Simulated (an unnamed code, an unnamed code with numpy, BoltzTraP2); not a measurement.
# LuInN2 (invented, CuAu-ordered zincblende type): band edges, effective masses and transport, part 2 of 2

Wanted: the gap, valleys, effective masses and constant-relaxation-time transport of LuInN2 (invented, CuAu-ordered zincblende type).

unnamed code; DFT PBEsol, scalar-relativistic, plane waves, PAW.

So far, gap on the ground-state mesh (eV): step 2 (a first look on a coarse mesh) 0.127; step 3 (rough relaxation) 0.687; step 4 (relaxing the structure) 0.688; step 5 (tighter thresholds) 0.688; step 7 (curvature at the band edges) 0.688.

### 8. Boltzmann transport at constant relaxation time

The bands are interpolated by star functions and summed on a fine mesh. With rigid bands and one relaxation time τ, the Seebeck coefficient is free of τ and the conductivities scale with it.

This step: DFT PBEsol, scalar-relativistic, plane waves, PAW (unnamed code with numpy post-processing).

Numbers from this step:

- hole density-of-states mass at 300 K: 2.07 m_e, all valleys
- electron density-of-states mass at 300 K: 0.222 m_e, all valleys; rough where light
- gap used: 0.6879 eV

Rigid bands, constant relaxation time; rows that the mesh does not resolve are left out; y agrees with x. Transport, by row, the first 40 of 45 rows:

```csv
T (K),"doping (cm^-3, + holes)",mu - E_VBM (eV),S x (uV/K),S z (uV/K),sigma/tau x (1/(Ω m s)),sigma/tau z (1/(Ω m s)),kappa_e/tau x (W/(m K s)),kappa_e/tau z (W/(m K s)),S² sigma/tau x (W/(m K² s)),S² sigma/tau z (W/(m K² s)),"R_H, B along z (cm³/C)",Lorenz number (1e-8 V²/K²),conductivity mass (m_e),minority/majority carriers,mean S with tau ~ 1/DOS (uV/K)
300,-1.00e21,1.782,-9.1,-10.8,6.47e19,5.86e19,4.71e14,4.33e14,5.37e9,6.80e9,-0.00588,2.44,0.45,8.50e-32,-1.5
300,-3.00e20,1.276,-17.1,-19.9,2.74e19,2.08e19,1.98e14,1.52e14,7.98e9,8.20e9,-0.0205,2.42,0.336,9.30e-23,-4.4
300,-1.00e20,1.001,-33.2,-35.9,1.13e19,7.74e18,8.10e13,5.56e13,1.24e10,9.99e9,-0.0623,2.39,0.278,1.10e-17,-15.7
300,-3.00e19,0.8352,-68.1,-71.9,3.92e18,2.48e18,2.65e13,1.70e13,1.82e10,1.28e10,-0.208,2.26,0.246,2.30e-14,-41.5
300,-3.00e18,0.7014,-211.1,-214.1,4.32e17,2.60e17,2.47e12,1.53e12,1.93e10,1.19e10,-2.09,1.92,0.226,4.10e-11,-170
300,-1.00e18,0.6663,-299.9,-302.4,1.45e17,8.71e16,8.09e11,5.02e11,1.30e10,7.97e9,-6.28,1.87,0.224,4.80e-10,-255.7
300,-1.00e17,0.6037,-495.4,-497.8,1.46e16,8.73e15,8.02e10,4.96e10,3.57e9,2.16e9,-62.8,1.85,0.223,5.40e-8,-450
300,1.00e17,0.171,782.1,785,2.04e15,2.42e15,1.11e10,1.37e10,1.24e9,1.49e9,76.9,1.84,1.3,5.50e-8,736.4
300,1.00e18,0.1114,583.8,586.7,2.04e16,2.42e16,1.11e11,1.37e11,6.94e9,8.35e9,7.69,1.84,1.3,5.40e-10,538.2
300,3.00e18,0.0827,489.3,492.3,6.10e16,7.27e16,3.32e11,4.12e11,1.46e10,1.76e10,2.56,1.84,1.3,6.00e-11,443.8
300,1.00e19,0.0507,386.3,389.3,2.03e17,2.42e17,1.11e12,1.38e12,3.03e10,3.67e10,0.768,1.85,1.3,5.20e-12,341.2
300,3.00e19,0.0199,293.6,296.8,6.09e17,7.27e17,3.37e12,4.18e12,5.25e10,6.40e10,0.256,1.87,1.3,5.30e-13,249.6
300,1.00e20,-0.0196,196.7,200.3,2.01e18,2.42e18,1.16e13,1.44e13,7.80e10,9.70e10,0.0766,1.94,1.31,3.40e-14,155.9
300,3.00e20,-0.0703,119.7,124,5.89e18,7.19e18,3.64e13,4.57e13,8.45e10,1.11e11,0.0256,2.08,1.34,1.60e-15,85.4
300,1.00e21,-0.1668,59.6,64.7,1.81e19,2.34e19,1.23e14,1.63e14,6.44e10,9.79e10,0.00788,2.28,1.42,1.20e-17,34.1
600,-3.00e20,1.27,-34.7,-40.1,2.71e19,2.07e19,3.87e14,2.98e14,3.26e10,3.33e10,-0.0206,2.38,0.338,1.60e-11,-10.5
600,-1.00e20,0.9927,-65.1,-70.8,1.11e19,7.66e18,1.50e14,1.05e14,4.70e10,3.85e10,-0.0625,2.26,0.283,1.00e-8,-34.7
600,-3.00e19,0.8188,-124.7,-130.9,3.78e18,2.44e18,4.63e13,3.09e13,5.88e10,4.18e10,-0.209,2.06,0.254,9.70e-7,-85.6
600,-1.00e19,0.7226,-201,-207,1.32e18,8.33e17,1.51e13,9.95e12,5.35e10,3.57e10,-0.628,1.92,0.243,1.90e-5,-156.8
600,-3.00e18,0.6454,-297.3,-303,4.06e17,2.52e17,4.49e12,2.95e12,3.58e10,2.32e10,-2.09,1.87,0.238,2.80e-4,-250.5
600,-1.00e18,0.5843,-389,-394.1,1.36e17,8.47e16,1.56e12,1.07e12,2.06e10,1.32e10,-6.26,1.95,0.237,0.0027,-341.8
600,-1.00e17,0.4738,-529.7,-496.5,1.72e16,1.09e16,8.13e11,9.01e11,4.82e9,2.69e9,-48.3,9.3,-,0.19,-519.5
600,1.00e17,0.3869,-44,230.1,5.47e15,4.85e15,2.04e12,1.81e12,10600000,2.57e8,-78.1,62.1,-,0.19,-616.8
600,1.00e18,0.2784,643.4,668.2,1.94e16,2.40e16,7.67e11,6.47e11,8.04e9,1.07e10,6.63,5.78,1.35,0.0028,175.2
600,3.00e18,0.2215,576.6,587.8,5.71e16,7.10e16,8.06e11,9.84e11,1.90e10,2.45e10,2.56,2.34,1.37,3.10e-4,460.6
600,1.00e19,0.1587,476.3,486,1.90e17,2.36e17,2.11e12,2.92e12,4.31e10,5.58e10,0.782,1.93,1.37,2.80e-5,419.5
600,3.00e19,0.1003,382.8,392.4,5.68e17,7.09e17,6.19e12,8.69e12,8.32e10,1.09e11,0.261,1.9,1.38,3.00e-6,331.6
600,1.00e20,0.0325,281.8,291.8,1.88e18,2.36e18,2.07e13,2.93e13,1.49e11,2.00e11,0.0785,1.93,1.38,2.40e-7,231.9
600,3.00e20,-0.0395,194.7,205.6,5.50e18,7.01e18,6.32e13,9.06e13,2.09e11,2.96e11,0.0263,2.01,1.41,2.00e-8,146.2
600,1.00e21,-0.1481,114.3,128.6,1.69e19,2.26e19,2.14e14,3.21e14,2.21e11,3.75e11,0.00812,2.21,1.5,7.40e-10,64.6
900,-3.00e20,1.261,-52,-59.8,2.68e19,2.06e19,5.54e14,4.35e14,7.24e10,7.36e10,-0.0207,2.32,0.342,1.30e-7,-18.3
900,-1.00e20,0.9777,-94.8,-102.8,1.08e19,7.55e18,2.07e14,1.50e14,9.71e10,7.98e10,-0.0628,2.15,0.29,1.50e-5,-54.6
900,-3.00e19,0.7903,-168,-176.1,3.61e18,2.39e18,6.35e13,4.44e13,1.02e11,7.40e10,-0.21,1.98,0.264,5.60e-4,-121.9
900,-1.00e19,0.6743,-249.8,-256.6,1.26e18,8.18e17,2.27e13,1.67e13,7.88e10,5.39e10,-0.625,2.06,0.255,0.0074,-201.8
900,-3.00e18,0.5756,-331.2,-325.5,4.20e17,2.72e17,1.25e13,1.25e13,4.60e10,2.89e10,-1.89,3.75,-,0.082,-292.9
900,-1.00e18,0.5162,-351.4,-304.5,2.10e17,1.41e17,1.51e13,1.78e13,2.60e10,1.31e10,-3.62,9.49,-,0.36,-352.6
900,-1.00e17,0.4806,-318.5,-213.9,1.44e17,1.03e17,1.96e13,2.32e13,1.46e10,4.69e9,-4.91,17.8,-,0.9,-387.2
900,1.00e17,0.4724,-302,-180.4,1.33e17,9.67e16,2.09e13,2.45e13,1.21e10,3.15e9,-5.16,20.3,-,0.9,-394.7
900,1.00e18,0.4375,-179.7,14.7,1.01e17,8.28e16,2.64e13,2.82e13,3.26e9,18000000,-5.54,31.6,-,0.37,-423.1
900,3.00e18,0.3808,162.3,358.3,9.10e16,9.58e16,2.91e13,2.50e13,2.40e9,1.23e10,-2.61,33.3,-,0.086,-435.6
```

Mean of the diagonal. The Seebeck coefficient by p-type doping:

```csv
p-type doping (cm^-3),300 K (μV/K),600 K (μV/K),900 K (μV/K)
1.0e17,783,47.3,-261
1.0e18,585,652,-115
3.0e18,490,580,228
1.0e19,387,480,478
3.0e19,295,386,442
1.0e20,198,285,348
3.0e20,121,198,259
1.0e21,61.3,119,173
```

The density of states has structure finer than the step of the table below, so its rows give means over 0.1 eV, whole bins alone (the curve runs from -1.5 to 2.18 eV). Peaks (eV: height): -1.24: 8.83, -0.82: 12.3, -0.56: 7.35.

Table of density of states by energy, zero at the valence-band maximum; means over each step:

energy (eV), density of states (states/eV/cell) and a bar:
```
     -1.4        3.4 #############
     -1.3        6.3 ########################
     -1.2        7.5 ############################
     -1.1        5.5 ####################
     -1.0        6.0 ######################
     -0.9        5.1 ###################
     -0.8        8.1 ##############################
     -0.7        4.5 #################
     -0.6        5.8 ######################
     -0.5        5.5 #####################
     -0.4        3.1 ###########
     -0.3        1.0 ####
     -0.2        0.7 ##
     -0.1        0.4 ##
      0.0        0.1 
      0.1        0.0 
      0.2        0.0 
      0.3        0.0 
      0.4        0.0 
      0.5        0.0 
      0.6        0.0 
      0.7        0.0 
      0.8        0.0 
      0.9        0.0 
      1.0        0.0 
      1.1        0.0 
      1.2        0.1 
      1.3        0.1 
      1.4        0.1 
      1.5        0.1 
      1.6        0.1 
      1.7        0.1 
      1.8        0.1 
      1.9        0.1 #
      2.0        0.2 #
      2.1        0.2 #
```

The hot, lightly doped rows show conduction by both carriers. Its onset is set by the gap, which a semilocal level does not get right.

Settings: bands on 16×16×12 points, 1977 star functions (5 a point), sums on 90×90×63; no shift of the gap.

The thermal density-of-states mass of electrons, 0.22 mₑ, agrees with 0.23 mₑ from the curvature and the valley count.

### 9. The same bands in BoltzTraP2

A public code on the same bands checks the own sums.

This step: DFT PBEsol, scalar-relativistic, plane waves, PAW; rigid bands, constant relaxation time (BoltzTraP2 26.3.1).

Command:

```bash
$ btp2 -vv -n 2 interpolate -m 3 -e -0.1 -E 0.1 boltztrap.boltztrap
$ btp2 -vv -n 2 integrate interpolation.bt2 300:801:250
```

The job ended after 5.6 s (2 threads of Intel Xeon Platinum 8259CL at 2.50GHz (Skylake/Cascade Lake), shared host; peak memory 0.63 GiB; 6 s of CPU time).

Resolved: 1.6 or more steps of the interpolation mesh to the thermal or Fermi wavevector, and some 400 points in the thermal shell; interpolated between the rows of .condtens and .halltens to the stated doping; y agrees with x. Transport, by row:

```csv
T (K),"doping (cm^-3, + holes)",mu - E_VBM (eV),S x (uV/K),S z (uV/K),sigma/tau x (1/(Ω m s)),sigma/tau z (1/(Ω m s)),kappa_e/tau x (W/(m K s)),kappa_e/tau z (W/(m K s)),"R_H xyz, B along z (cm³/C)",resolved by the mesh
300,-1.00e21,1.78,-0.6,5.8,6.97e19,5.72e19,4.40e14,4.10e14,-0.00521,no
300,-3.00e20,1.278,-32.6,-40.9,2.94e19,2.09e19,1.88e14,1.48e14,-0.0192,no
300,-1.00e20,1.002,-48.6,-27.7,9.09e18,8.63e18,9.13e13,4.64e13,-0.0776,no
300,-3.00e19,0.8348,-78,-59.1,3.37e18,2.71e18,3.15e13,1.61e13,-0.244,no
300,-1.00e19,0.7556,-115.7,-147.6,1.56e18,8.59e17,7.94e12,5.00e12,-0.558,no
300,-1.00e18,0.6671,-328.9,-315.1,1.37e17,7.88e16,5.64e11,5.01e11,-6.61,no
300,1.00e18,0.112,578.5,587.6,2.07e16,2.42e16,1.15e11,1.33e11,7.62,yes
300,1.00e19,0.0513,381.4,389.9,2.06e17,2.42e17,1.15e12,1.34e12,0.764,yes
300,3.00e19,0.0204,289.7,296.7,6.12e17,7.26e17,3.47e12,4.11e12,0.255,yes
300,1.00e20,-0.0191,194.8,199,2.00e18,2.42e18,1.17e13,1.44e13,0.0772,yes
300,3.00e20,-0.0701,120.4,124.8,5.81e18,7.15e18,3.66e13,4.61e13,0.026,no
300,1.00e21,-0.1668,60.8,64.5,1.80e19,2.34e19,1.23e14,1.63e14,0.00793,no
550,-1.00e21,1.779,-15.9,-17.4,6.54e19,5.74e19,8.34e14,8.11e14,-0.00577,no
550,-3.00e20,1.272,-34,-37.6,2.78e19,2.09e19,3.48e14,2.78e14,-0.0201,no
550,-1.00e20,0.995,-62.8,-60.5,1.06e19,7.67e18,1.48e14,9.50e13,-0.0655,no
550,-3.00e19,0.8222,-119.5,-116.2,3.77e18,2.50e18,4.32e13,2.87e13,-0.211,no
550,-1.00e19,0.7299,-186.9,-199.7,1.37e18,8.53e17,1.44e13,8.54e12,-0.613,no
550,-1.00e18,0.6005,-380.9,-391.5,1.39e17,8.35e16,1.30e12,8.49e11,-6.18,no
550,1.00e18,0.2491,653.6,666.6,1.93e16,2.38e16,3.29e11,3.44e11,7.53,yes
550,1.00e19,0.1392,463.5,472.6,1.92e17,2.38e17,1.94e12,2.61e12,0.782,yes
550,3.00e19,0.0854,370,378.9,5.74e17,7.13e17,5.79e12,7.86e12,0.261,yes
550,1.00e20,0.0224,269.8,278.5,1.90e18,2.37e18,1.94e13,2.66e13,0.0785,yes
550,3.00e20,-0.046,184.1,193.3,5.55e18,7.06e18,5.90e13,8.25e13,0.0263,yes
550,1.00e21,-0.1526,105.5,117.6,1.71e19,2.29e19,1.99e14,2.96e14,0.00808,yes
800,-1.00e21,1.774,-24.7,-29.4,6.42e19,5.82e19,1.23e15,1.15e15,-0.0059,yes
800,-3.00e20,1.264,-46.4,-53,2.72e19,2.08e19,4.98e14,3.91e14,-0.0204,no
800,-1.00e20,0.984,-86.3,-92,1.08e19,7.49e18,1.93e14,1.37e14,-0.0635,no
800,-3.00e19,0.801,-154.3,-159.5,3.67e18,2.42e18,5.76e13,3.98e13,-0.21,no
800,-1.00e19,0.6922,-234.6,-243,1.29e18,8.27e17,1.95e13,1.30e13,-0.623,no
800,-1.00e18,0.5284,-390.2,-373.9,1.57e17,1.01e17,6.05e12,6.56e12,-5.11,no
800,1.00e18,0.3945,30.1,262.8,4.35e16,4.12e16,1.48e13,1.33e13,-8.3,yes
800,1.00e19,0.2462,499.4,524,1.78e17,2.30e17,6.08e12,6.17e12,0.718,yes
800,3.00e19,0.1694,422.6,438.6,5.24e17,6.83e17,8.94e12,1.24e13,0.268,yes
800,1.00e20,0.0821,323,338.2,1.73e18,2.27e18,2.63e13,3.92e13,0.0815,yes
800,3.00e20,-0.0054,234.5,250.3,5.06e18,6.73e18,7.80e13,1.18e14,0.0274,yes
800,1.00e21,-0.1239,149.6,167.7,1.54e19,2.16e19,2.56e14,3.94e14,0.00847,yes
```

Where its mesh resolves the carriers it lies within 4 µV/K of the own sums, in the mean over directions.

### 10. Summary of results

```json
{
  "gap": "0.688 eV, indirect",
  "valence-band maximum": "Z",
  "conduction-band minimum": "Γ",
  "electron masses (mₑ)": "0.185, 0.185, 0.337",
  "hole masses along [100], from the top branch down (mₑ)": "2.4, 0.679",
  "hole masses along [001], from the top branch down (mₑ)": "1.18, 1.18",
  "Seebeck coefficient at 300 K, p-type 1e19 cm⁻³ (x, y, z)": "386, 386, 389 µV/K"
}
```

LuInN2 (invented, CuAu-ordered zincblende type) has an indirect gap of 0.69 eV at this level, from Z to Γ, with conductivity masses of 0.22 mₑ (from the curvature) for electrons and 1.3 mₑ (thermal average) for holes. The conduction valley is anisotropic: its heaviest mass is 1.8 times its lightest. The valence top is 2-fold degenerate, so holes have several branches whose masses depend on direction. At 1e20 cm⁻³ and 300 K the power factor over τ is larger for holes, by a factor of 7.3; equal relaxation times are assumed, which favours heavy bands. At low doping and high temperature, carriers excited across this gap cut the Seebeck coefficient and raise the Lorenz number. BoltzTraP2 and the finer own interpolation differ by 3 µV/K in the median over 4 shared points, 3 at most. Between 1e17 and 1e18 cm⁻³ the Seebeck coefficient of holes falls by 198 µV/K, the (k/e) ln 10 = 198 µV/K a decade of a non-degenerate gas. Semilocal functionals usually give gaps that are too small, and light masses that are too light along with them. Spin–orbit coupling is left out, which can shift and split bands of the heavier elements. The structure was built on a prototype and is not known to exist; its stability against other structures was not tested. Heavy hole masses rest on level differences of a few meV, which the changing plane-wave count disturbs at this cutoff; they can be off by a quarter.

[Launcher and loader lines and one remark on files are left out of these logs.]

[Logs are printed without paths, hosts, clocks, repeated set-up lines and the standing remarks that a program may print on its own settings, such as how far it seeks lower states.]

[Hosts, paths, dates, database ids (printed as entryN), source tags and the programs' standing remarks are cut or masked in the printed files.]
